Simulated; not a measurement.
Al wire along [100], 12 atoms a period: electronic bands.

Method: DFT PBE, plane waves, PAW; bands of a perfect wire; PAW set soft_1. Run with cutoff 420 eV, 1×1×22 k-mesh, smearing width 0.05 eV, PAW set soft 1. The program's warnings: xc potential rough in thin density.

Electronic bands along the path, in eV, zero at the Fermi level:

```
  point  band 15  band 16  band 17  band 18  band 19  band 20  band 21  band 22
      Γ    -0.62    -0.12     0.86     0.86     1.02     1.02     1.16     2.11
halfway    -1.08    -0.78    -0.56    -0.50    -0.48     0.79     0.87     1.13
      Z    -1.32    -1.32    -1.11    -1.11     0.47     0.47     0.61     0.61
```

Q: Read off the main features.

Of the bands kept, 4 cross the Fermi level on this path. An even count of 36 valence electrons could fill 18 bands, but bands overlap in energy here, so the system is a metal.

Measured cost: 18 s on 4 threads of Intel Xeon Platinum 8259CL at 2.50GHz (Skylake/Cascade Lake), shared host (SCF, bands and DOS, PBE, Al, 12 atoms, k-mesh 1×1×22, cutoff 420 eV).

[Logs are printed without paths, hosts, clocks, repeated set-up lines and the standing remarks that a program may print on its own settings, such as how far it seeks lower states.]

[Hosts, paths, dates, database ids (printed as entryN), source tags and the programs' standing remarks are cut or masked in the printed files.]
